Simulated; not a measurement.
# 1T-NiI2 bilayer (AA) in a perpendicular field

Aim: how the 1T-NiI2 bilayer (AA) screens a field along its normal, and what the field does to its bands. A positive field points along +c.

Main program and level: unnamed code; plane-wave DFT, PBE+U-D3(BJ), built-in PAW.

### 1. The structure

The cell holds 6 atoms: 4 I and 2 Ni. Cell: a = 3.970 Å, b = 3.970 Å, c = 47.207 Å, α = 90.0°, β = 90.0°, γ = 120.0°. Regions: layer 1: 1T-NiI2, 3 atoms (2 I and 1 Ni); layer 2: 1T-NiI2, 3 atoms (2 I and 1 Ni). Vacuum lies along c.

### 2. Relaxation

The starting cell is a guess, so the in-plane lattice and the atoms are relaxed first, with the slab cut off from its images along the normal.

Input file input.yaml:

```yaml
crystal:
  lattice:
    - [3.97, 0.0, 0.0]
    - [-1.985, 3.438120853, 0.0]
    - [0.0, 0.0, 47.20684623]
  atoms:
    - { symbol: I, position: [0.6666666667, 0.3333333333, 0.4141348461] }
    - { symbol: Ni, position: [0.0, 0.0, 0.4395911444], spin: 2.0 }
    - { symbol: I, position: [0.3333333333, 0.6666666667, 0.4650474426] }
    - { symbol: I, position: [0.6666666667, 0.3333333333, 0.5349525574] }
    - { symbol: Ni, position: [0.0, 0.0, 0.5604088556], spin: -2.0 }
    - { symbol: I, position: [0.3333333333, 0.6666666667, 0.5858651539] }
  periodic: [true, true, false]
magnetization:
  spin_polarized: true
kpoints:
  mp_grid: { grid: [12, 12, 1] }
hamiltonian:
  xc: pbe
  dispersion: d3bj
  hubbard: { sites: [{ species: Ni, l: d, u_eff: 2.0 }] }
scf:
  occupations: { method: fermi_dirac, width: 0.05 }
  convergence: { dr2_threshold: 1.0e-09 }
relax:
  f_tol: 0.004
  max_steps: 90
  cell: {}
output:
  write_potential: true
  write_density: true
  volumetric_format: npy
```

On the command line:

```
$ dft run input.yaml --threads 4 --pin off --max-ram 12288MiB --backend cpu --events-out ev --progress --plain --runs-dir out
```

Numbers of over 12 decimals in the logs are rounded to 6 here.

What it wrote:

```text
Warning: relax.cell: scf.convergence.dr2_threshold = 1e-9 eV is looser than the 1.83006124195e-10 eV advised for a relaxation that steers and ends on the stress (1e-10 eV for each atom of the cell: 6, times the square of relax.cell.stress_2d_tol = 0.05 N/m over 18.1 Å (the atoms' height at the walk's start and 5 Å past either face), 2.761e-2 GPa, over a crystal's default 0.05). What an SCF threshold leaves in a stress goes as its square root, and in the free energy as the threshold itself, and one threshold admits the most on a small cell: [figures from the program's tests cut] Set scf.convergence.dr2_threshold to 1.83006124195e-10 eV or tighter. [rest of the remark cut]
I: projections on atomic orbitals take those of the free atom [Kr] 4d10 5s2 5p5, of charge +0.00 (hamiltonian.pseudopotentials.projection_atoms); the dataset's partial waves leave at most 9.4e-6 of an orbital's norm unspanned inside its sphere
Ni: projections on atomic orbitals take those of the free atom [Ne] 3s2 3p6 3d8 4s2, of charge +0.00 (hamiltonian.pseudopotentials.projection_atoms); the dataset's partial waves leave at most 1.6e-6 of an orbital's norm unspanned inside its sphere
Engine: dft, x86_64-unknown-linux-gnu
Pseudopotentials: kind: paw
Pseudopotential: I, paw, valence charge 17, recommended cutoff 420 eV (normal), I.paw
Pseudopotential: Ni, paw, valence charge 18, recommended cutoff 420 eV (normal), Ni.paw
Functional definition: PBE
  parameter kappa = 0.804
  parameter beta = 0.066725
  exchange = pbe_x(kappa = kappa, mu = beta*pi^2/3)
  correlation = pbe_c(beta = beta)
Crystal: 6 atoms, lattice volume = 644.342 Å³
Basis set: ecut = 420 eV, 12721 PW (Γ), exchange–correlation on 54×54×640 points (8 copies of the dense FFT grid, shifted against one another)
Bands: 65, of which v1, the nominal top of the filled ones, is band 52 counted from 1 (51 counted from 0)
Symmetry: 6 space group operations
Space group: P3m1 (ITA 156), of the structure as read, at distance tolerance 8.6e-5 Å
Magnetic group: BNS 164.87 (UNI 1317), of the structure as read, at distance tolerance 8.6e-5 Å
k-points: 19 of 144 (time reversal used)
Non-local potential: I, projectors of the file, l = 0: 2, l = 1: 2, l = 2: 2, l = 3: 2
Non-local potential: Ni, projectors of the file, l = 0: 3, l = 1: 2, l = 2: 3, l = 3: 1
PAW form: soft (Blöchl's): semilocal exchange-correlation on the pseudo side does not see the compensation charge
PAW one-centre angular grid: I, 590 points (default); XC on 64 Gauss nodes
PAW one-centre angular grid: Ni, 590 points (default); XC on 64 Gauss nodes
Initial density: superposition of atomic densities (neutral atoms: chi_scale 0, normalization atom)
Starting moments: Σ|m| = 4 μB on 2 of 6 sites
Starting magnetic order: antiferromagnet; an inversion exchanges its spin sublattices: spin-degenerate at every k-point
Initial wavefunctions: pseudopotential atomic-orbital guess
Functional: x = pbe(κ = 0.804, μ = 0.219515), c = pbe(β = 0.066725)
SCF iter   1: F=—  HF=-41732.778716 eV  |F-HF|=—  |Δ(HF+E_count)|=         —  Δρ=5.25e-2 (↑5.25e-2 ↓5.25e-2)  dr2=3.09e1  dr2_m=8.87e0  M=0.000 μB ∫|m|=2.297 μB  β_m=0.30  ethr=3.10e-3  ⟨swp⟩=15.8  Hψ=16275  notcnv=0  defer=79
preconditioner: auto → none  [metal: Δε(μ)=0.006 eV  Ē_g=10.607 eV  σ=0.050 eV  W_gap=0.03  n_scr=108 (ndim 8)  ℏωp=10.1 eV  f_vac=0.748  D(μ)=6.30/eV (n_scr^D=18)  sad-step TF]
SCF iter   2: F=—  HF=-41731.340050 eV  |F-HF|=—  |Δ(HF+E_count)|=    1.44e0  Δρ=2.24e-2 (↑2.24e-2 ↓2.24e-2)  dr2=5.79e0  dr2_m=3.00e-1  M=0.000 μB ∫|m|=3.917 μB  β_m=0.30  ethr=3.10e-3  ⟨swp⟩=4.6  Hψ=6457  notcnv=0  defer=194
preconditioner: auto → Resta (q_TF=auto, 2.013 Å⁻¹)  ε∞=2.1  [insulator: Δε(μ)=0.352 eV  Ē_g=9.779 eV  σ=0.050 eV  W_gap=0.94  n_scr=108 (ndim 8)  ℏωp=10.1 eV  f_vac=0.747  D(μ)=0.22/eV (n_scr^D=2)  ε∞_Penn≈2.1  vacuum switching on, ρ_ref=6.9e-3 e/Å³]
spin=Collinear: Resta preconditioning applied to the charge; magnetization (m = ρ↑ − ρ↓) channel mixes plain (no charge-response kernel on spin).
SCF iter   3: F=—  HF=-41730.585011 eV  |F-HF|=—  |Δ(HF+E_count)|=   7.55e-1  Δρ=1.03e-2 (↑1.03e-2 ↓1.03e-2)  dr2=4.91e-1  dr2_m=4.87e-1  M=-0.000 μB ∫|m|=3.749 μB  β_m=0.30  ethr=3.10e-3  ⟨swp⟩=3.2  Hψ=5884  notcnv=0  defer=188
SCF iter   4: F=—  HF=-41730.650710 eV  |F-HF|=—  |Δ(HF+E_count)|=   6.57e-2  Δρ=5.45e-3 (↑5.45e-3 ↓5.42e-3)  dr2=3.32e-2  dr2_m=1.55e-1  M=0.000 μB ∫|m|=3.850 μB  β_m=1.00  ethr=4.72e-4  ⟨swp⟩=4.3  Hψ=4612  notcnv=0  defer=193
SCF iter   5: F=—  HF=-41730.771139 eV  |F-HF|=—  |Δ(HF+E_count)|=   1.20e-1  Δρ=1.80e-3 (↑1.80e-3 ↓1.58e-3)  dr2=3.49e-2  dr2_m=5.42e-3  M=-0.000 μB ∫|m|=3.973 μB  β_m=1.00  ethr=3.19e-5  ⟨swp⟩=3.6  Hψ=5974  notcnv=0  defer=189
SCF iter   6: F=—  HF=-41730.853557 eV  |F-HF|=—  |Δ(HF+E_count)|=   8.24e-2  Δρ=9.99e-4 (↑6.54e-4 ↓9.99e-4)  dr2=1.59e-2  dr2_m=3.24e-4  M=0.000 μB ∫|m|=3.991 μB  β_m=0.30  ethr=3.19e-5  ⟨swp⟩=2.7  Hψ=3690  notcnv=0  defer=187
SCF iter   7: F=—  HF=-41730.898091 eV  |F-HF|=—  |Δ(HF+E_count)|=   4.45e-2  Δρ=7.76e-4 (↑7.76e-4 ↓5.14e-4)  dr2=9.71e-3  dr2_m=3.05e-4  M=-0.000 μB ∫|m|=3.989 μB  β_m=1.00  ethr=1.53e-5  ⟨swp⟩=2.8  Hψ=3773  notcnv=0  defer=187
SCF iter   8: F=—  HF=-41730.920188 eV  |F-HF|=—  |Δ(HF+E_count)|=   2.21e-2  Δρ=6.28e-4 (↑6.28e-4 ↓4.04e-4)  dr2=3.59e-3  dr2_m=7.44e-4  M=0.000 μB ∫|m|=3.982 μB  β_m=0.30  ethr=9.34e-6  ⟨swp⟩=3.0  Hψ=3992  notcnv=0  defer=186
SCF iter   9: F=—  HF=-41730.932922 eV  |F-HF|=—  |Δ(HF+E_count)|=   1.27e-2  Δρ=3.34e-4 (↑2.70e-4 ↓3.34e-4)  dr2=1.81e-3  dr2_m=1.52e-4  M=-0.000 μB ∫|m|=3.987 μB  β_m=1.00  ethr=3.45e-6  ⟨swp⟩=2.9  Hψ=3894  notcnv=0  defer=186
SCF iter  10: F=—  HF=-41730.939796 eV  |F-HF|=—  |Δ(HF+E_count)|=   6.87e-3  Δρ=1.16e-4 (↑9.19e-5 ↓1.16e-4)  dr2=2.02e-4  dr2_m=8.97e-6  M=-0.000 μB ∫|m|=3.984 μB  β_m=0.30  ethr=1.74e-6  ⟨swp⟩=2.9  Hψ=3609  notcnv=0  defer=186
SCF iter  11: F=—  HF=-41730.944141 eV  |F-HF|=—  |Δ(HF+E_count)|=   4.35e-3  Δρ=2.82e-4 (↑2.82e-4 ↓2.78e-4)  dr2=1.41e-3  dr2_m=1.12e-4  M=-0.000 μB ∫|m|=3.981 μB  β_m=0.30  ethr=1.94e-7  ⟨swp⟩=3.8  Hψ=5471  notcnv=0  defer=186
SCF iter  12: F=—  HF=-41730.946174 eV  |F-HF|=—  |Δ(HF+E_count)|=   2.03e-3  Δρ=2.01e-4 (↑1.66e-4 ↓2.01e-4)  dr2=3.98e-4  dr2_m=1.11e-4  M=0.000 μB ∫|m|=3.984 μB  β_m=1.00  ethr=1.94e-7  ⟨swp⟩=3.0  Hψ=5162  notcnv=0  defer=186
SCF iter  13: F=—  HF=-41730.947357 eV  |F-HF|=—  |Δ(HF+E_count)|=   1.18e-3  Δρ=1.03e-4 (↑9.79e-5 ↓1.03e-4)  dr2=2.21e-4  dr2_m=5.76e-6  M=0.000 μB ∫|m|=3.983 μB  β_m=1.00  ethr=1.94e-7  ⟨swp⟩=3.0  Hψ=3894  notcnv=0  defer=186
[...]
SCF iter  14: F=—  HF=-41732.524838 eV  |F-HF|=—  |Δ(HF+E_count)|=   8.94e-4  Δρ=1.75e-4 (↑1.74e-4 ↓1.75e-4)  dr2=4.51e-4  dr2_m=8.07e-5  M=-0.000 μB ∫|m|=4.064 μB  β_m=0.30  ethr=3.72e-7  ⟨swp⟩=3.0  Hψ=3584  notcnv=0  defer=197
SCF iter  15: F=—  HF=-41732.525334 eV  |F-HF|=—  |Δ(HF+E_count)|=   4.97e-4  Δρ=2.03e-4 (↑1.99e-4 ↓2.03e-4)  dr2=7.90e-4  dr2_m=6.07e-5  M=0.000 μB ∫|m|=4.066 μB  β_m=1.00  ethr=3.72e-7  ⟨swp⟩=3.0  Hψ=3579  notcnv=0  defer=197
SCF iter  16: F=—  HF=-41732.525513 eV  |F-HF|=—  |Δ(HF+E_count)|=   1.78e-4  Δρ=6.89e-5 (↑6.89e-5 ↓6.48e-5)  dr2=1.03e-4  dr2_m=2.89e-6  M=-0.000 μB ∫|m|=4.065 μB  β_m=0.30  ethr=3.72e-7  ⟨swp⟩=2.8  Hψ=3468  notcnv=0  defer=197
Mixer restart at iter 16: flushing history
spin-set hold released at iteration 16 (site moments' squared step at or under half its running peak, from the soft ceiling on): the magnetisation degrees of freedom join the quasi-Newton model from the next iteration; the mixer history was flushed
SCF iter  17: F=—  HF=-41732.525693 eV  |F-HF|=—  |Δ(HF+E_count)|=   1.80e-4  Δρ=4.58e-5 (↑4.58e-5 ↓4.04e-5)  dr2=4.28e-6  dr2_m=7.89e-6  M=0.000 μB ∫|m|=4.064 μB  β_m=0.43  ethr=9.86e-8  ⟨swp⟩=3.0  Hψ=3719  notcnv=0  defer=197
SCF iter  18: F=—  HF=-41732.525864 eV  |F-HF|=—  |Δ(HF+E_count)|=   1.71e-4  Δρ=1.30e-4 (↑1.30e-4 ↓1.13e-4)  dr2=2.64e-4  dr2_m=1.98e-5  M=-0.000 μB ∫|m|=4.065 μB  β_m=0.43  ethr=4.12e-9  ⟨swp⟩=3.8  Hψ=5333  notcnv=0  defer=197
SCF iter  19: F=—  HF=-41732.525902 eV  |F-HF|=—  |Δ(HF+E_count)|=   3.85e-5  Δρ=3.98e-5 (↑3.80e-5 ↓3.98e-5)  dr2=3.72e-6  dr2_m=7.39e-6  M=0.000 μB ∫|m|=4.065 μB  β_m=0.72  ethr=4.12e-9  ⟨swp⟩=4.0  Hψ=5772  notcnv=0  defer=197
SCF iter  20: F=—  HF=-41732.525906 eV  |F-HF|=—  |Δ(HF+E_count)|=   3.45e-6  Δρ=3.73e-5 (↑3.73e-5 ↓2.20e-5)  dr2=1.77e-5  dr2_m=1.02e-6  M=-0.000 μB ∫|m|=4.065 μB  β_m=0.50  ethr=3.57e-9  ⟨swp⟩=3.0  Hψ=4988  notcnv=0  defer=197
SCF iter  21: F=—  HF=-41732.525904 eV  |F-HF|=—  |Δ(HF+E_count)|=   1.59e-6  Δρ=1.55e-5 (↑6.64e-6 ↓1.55e-5)  dr2=2.48e-6  dr2_m=1.46e-7  M=0.000 μB ∫|m|=4.065 μB  β_m=0.42  ethr=3.57e-9  ⟨swp⟩=3.0  Hψ=4725  notcnv=0  defer=197
SCF iter  22: F=—  HF=-41732.525904 eV  |F-HF|=—  |Δ(HF+E_count)|=   2.98e-7  Δρ=2.64e-6 (↑2.64e-6 ↓2.16e-6)  dr2=4.09e-8  dr2_m=1.77e-8  M=0.000 μB ∫|m|=4.065 μB  β_m=0.71  ethr=2.39e-9  ⟨swp⟩=2.7  Hψ=3233  notcnv=0  defer=197
SCF iter  23: F=—  HF=-41732.525904 eV  |F-HF|=—  |Δ(HF+E_count)|=   2.30e-8  Δρ=1.51e-6 (↑1.51e-6 ↓9.50e-7)  dr2=1.73e-7  dr2_m=4.68e-9  M=-0.000 μB ∫|m|=4.065 μB  β_m=0.71  ethr=3.93e-11  ⟨swp⟩=4.2  Hψ=4880  notcnv=0  defer=197
SCF iter  24: F=—  HF=-41732.525904 eV  |F-HF|=—  |Δ(HF+E_count)|=   1.19e-8  Δρ=1.11e-6 (↑9.45e-7 ↓1.11e-6)  dr2=1.56e-8  dr2_m=4.36e-10  M=0.000 μB ∫|m|=4.065 μB  β_m=0.64  ethr=3.93e-11  ⟨swp⟩=2.8  Hψ=3551  notcnv=0  defer=197
SCF iter  25: F=—  HF=-41732.525904 eV  |F-HF|=—  |Δ(HF+E_count)|=   2.01e-9  Δρ=3.16e-7 (↑3.16e-7 ↓2.15e-7)  dr2=1.04e-9  dr2_m=8.87e-11  M=-0.000 μB ∫|m|=4.065 μB  β_m=0.62  ethr=1.50e-11  ⟨swp⟩=3.1  Hψ=4759  notcnv=0  defer=197
iter 26 met the thresholds in force, and the SCF goes on: an eigenvalue changes by 0.08 meV, over its tolerance of 0.05 meV (output.eigenvalues, Limitations)
SCF iter  26: F=-41732.525904 eV  HF=-41732.525904 eV  |F-HF|=1.46e-10  |Δ(HF+E_count)|=   1.03e-9  Δρ=1.17e-7 (↑1.17e-7 ↓8.48e-8)  dr2=1.69e-10  dr2_m=2.81e-11  M=0.000 μB ∫|m|=4.065 μB  β_m=0.73  ethr=1.00e-12  ⟨swp⟩=3.4  Hψ=5437  notcnv=0
SCF iter  27: F=-41732.525904 eV  HF=-41732.525904 eV  |F-HF|=5.68e-10  |Δ(HF+E_count)|=  1.75e-10  Δρ=3.55e-8 (↑3.55e-8 ↓2.80e-8)  dr2=2.32e-11  dr2_m=2.41e-12  M=-0.000 μB ∫|m|=4.065 μB  ethr=1.00e-12  ⟨swp⟩=1.0  Hψ=5067  notcnv=0
SCF 1 converged in 27 iterations: F = -41732.525904 eV  dr2 = 2.32e-11
a single-point calculation of the run's input, under the relaxation's own `scf.mixing.negative_modes` where the relaxation goes by `scf.lower_state_search: light` itself or types `scf.max_iter`, was made at the relaxed geometry, from the atoms, in 27 SCF iterations in all. It converged +0.0 meV from the relaxation's final energy, with moments (0.20, 1.32, 0.19, -0.19, -1.32, -0.20 Bohr magnetons, atom by atom), which does not count as lower, and the relaxation's result stands. No further magnetic order was relaxed to its end, and one can end lower (see `relax.adjacent_minimum`).
SCF converged after 9 iterations
an eigenvalue changed by more than its tolerance at an iteration that met the thresholds in force, so the SCF went on 1 time: the last check found none over its tolerance
Magnetization: 0.0000 μB (52.0000 up, 52.0000 down)
Absolute magnetization: 4.0659 μB (∫|ρ↑−ρ↓|, with the PAW one-centre terms)
Spin contamination: 1.9776 ħ² per cell (⟨S²⟩ above its minimum at these occupations)
Per-site moments (μB) at R_I (Å): [(0.201069, 1.126254), (1.317574, 1.125550), (0.194502, 1.125550), (-0.194502, 1.125550), (-1.317574, 1.125550), (-0.201069, 1.126254)]
Free energy (F): -41732.525904 eV
Harris-Foulkes:  -41732.525904 eV  (|F-HF|=2.76e-10)
Internal energy: -41732.525792 eV  (E = F + TS)
E sigma→0 (E₀):  -41732.525848 eV
Entropy (-TS):   -0.000111 eV (-0.019 meV/atom)
Fermi energy:    -5.076474 eV
--- Per-component energies (eV) ---
  E_band       = -3733.408732
  E_kinetic    = 1314.149317
  E_local      = -593585.321027  (includes V_loc(G=0)·N_el)
  E_nonlocal   = 923.861804
  E_hartree    = 295545.054276
  E_xc         = -677.055449
  E_vxc        = -726.659653  (∫ρ·V_xc dr)
  E_hubbard    = 1.067527  (on-site DFT+U / exact-exchange correction)
  E_vhub       = -15.167752  (the Hubbard potential's part of the band-sum identity)
  E_paw        = -22535.125208  (= ΣΔE_a)
  E_vpaw       = -2734.380572  (= ΣTr[D̂ρ^β])
  E_aug_tail   = 0.000926  (compensation charges beyond the density's cutoff)
  E_ewald      = 277282.696642
  E_disp       = -1.854602  (pairwise vdW)
  E_smearing   = -0.000111  (= −TS)
  E_closure    = -0.000000  (closes the sum)
  Σ components = -41732.525904   (vs F -41732.525904, Δ=0.00e0)
--- Forces (eV/Å), atoms counted from 1 ---
  atom   1  I     -0.00000000    -0.00000000     0.00016087
  atom   2  Ni    -0.00000000    -0.00000000    -0.00202673
  atom   3  I      0.00000000     0.00000000     0.00215097
  atom   4  I     -0.00000000    -0.00000000    -0.00215224
  atom   5  Ni     0.00000000     0.00000000     0.00202825
  atom   6  I      0.00000000     0.00000000    -0.00016100
  max |Σ_I F_I| component: 1.15e-7 eV/Å
--- 2D stress c σ (N/m, compression-positive) ---
        0.010372      -0.000000      -0.000000
       -0.000000       0.010372      -0.000000
       -0.000000      -0.000000       0.000000
  P = ½ c Tr σ = 0.0104 N/m
--- Band table (eV; the first three rows and the last of 38) ---
  k-point 0 ↑: bands = [... 48 lower, -5.8305, -5.8305, -5.4116, -5.4116, -4.0386, -4.0386, -1.4497, -0.9504, ... 9 higher]
  k-point 1 ↑: bands = [... 48 lower, -6.0132, -5.9057, -5.7016, -5.4369, -4.2634, -4.0644, -1.1535, -0.7833, ... 9 higher]
  k-point 2 ↑: bands = [... 48 lower, -6.4453, -6.1140, -6.0116, -5.5009, -4.5719, -4.1165, -0.8433, -0.5833, ... 9 higher]
  k-point 18 ↓: bands = [... 48 lower, -7.1831, -7.1641, -6.3476, -6.2657, -4.5453, -4.5128, -1.7547, -0.9711, ... 9 higher]
  the weakly bound empty levels are not read free of the cell's end (hubbard_term)
--- Relaxed structure (7 steps of the walk, 7 accepted, 1 SCFs on fresh bases) ---
  F+E_penalty+E_count = -41732.52590388 eV   max|allowed force component| = 2.152e-3 eV/Å   (the final SCF, on the basis selected at the relaxed cell)
  cell:  # Å, volume = 626.9760 Å³
    - [3.916135, 0, 0]
    - [-1.958067, 3.391472, 0]
    - [0, 0, 47.20684623]
  atoms:
    - { symbol: I, position: [0.666667, 0.333333, 0.399751] }
    - { symbol: Ni, position: [0, 0, 0.432173] }
    - { symbol: I, position: [0.333333, 0.666667, 0.464530] }
    - { symbol: I, position: [0.666667, 0.333333, 0.535470] }
    - { symbol: Ni, position: [0, 0, 0.567827] }
    - { symbol: I, position: [0.333333, 0.666667, 0.600249] }
```

Run time: 6.9 min. Hardware: 4 threads of Intel Xeon Platinum 8375C at 2.90GHz (Ice Lake), shared host; peak memory 2.3 GiB; 27 min of CPU time.

Step by step:

```csv
step,energy less that of the first step (eV),largest force component (eV/Å),volume (Å³)
1,0.0000,2.8498,644.34
2,-1.3358,0.7929,648.91
3,-1.5084,0.2875,645.52
4,-1.5662,0.0624,638.18
5,-1.5759,0.0521,630.24
6,-1.5773,0.0460,626.47
7,-1.5778,0.0021,626.98
8*,-1.5768,0.0022,626.98
8*,-1.5768,0.0022,626.98
```

Relaxation steps marked * repeat the geometry before them on a plane-wave basis chosen anew for their cell, so energy and pressure can jump there.

Forces are held to the 6 operations that the run works with; a distortion that breaks them can't arise in this run.

```csv
cell as run,before,after,change
a (Å),3.970,3.916,-1.4 %
b (Å),3.970,3.916,-1.4 %
```

The atoms that moved most (Å, along periodic axes as changes of fractional coordinates times the final cell, across vacuum about the mean position):

```csv
atom,dx,dy,dz,length
I6,0.000,0.000,0.679,0.679
I1,0.000,0.000,-0.679,0.679
Ni2,0.000,0.000,-0.350,0.350
Ni5,0.000,0.000,0.350,0.350
I4,0.000,0.000,0.024,0.024
I3,0.000,0.000,-0.024,0.024
```

Final coordinates:

```xyz
6
Lattice="3.9161 0.0000 0.0000 -1.9581 3.3915 0.0000 0.0000 0.0000 47.2068" Properties=species:S:1:pos:R:3
I     1.9581    1.1305   18.8710
Ni    0.0000    0.0000   20.4015
I     0.0000    2.2610   21.9290
I     1.9581    1.1305   25.2778
Ni    0.0000    0.0000   26.8053
I     0.0000    2.2610   28.3359
```

This step gave:

- energy at zero smearing: -41732.5258 eV
- site moments: 0.2011, 1.318, 0.1945, -0.1945, -1.318, -0.2011 μB

Site moment by atom:

```csv
atom,site moment (μB)
I1,0.20
Ni2,1.32
I3,0.19
I4,-0.19
Ni5,-1.32
I6,-0.20
```

The lattice constant a goes from 3.970 to 3.916 Å.

(Continued in part 2 of 4.)

[Logs are printed without paths, hosts, clocks, repeated set-up lines and the standing remarks that a program may print on its own settings, such as how far it seeks lower states.]

[Hosts, paths, dates, database ids (printed as entryN), source tags and the programs' standing remarks are cut or masked in the printed files.]

[Maps of the electrostatic potential energy from the program leave out the sawtooth potential of an applied field or a dipole correction, so their vacuum need not be flat; planar profiles and work functions include it.]
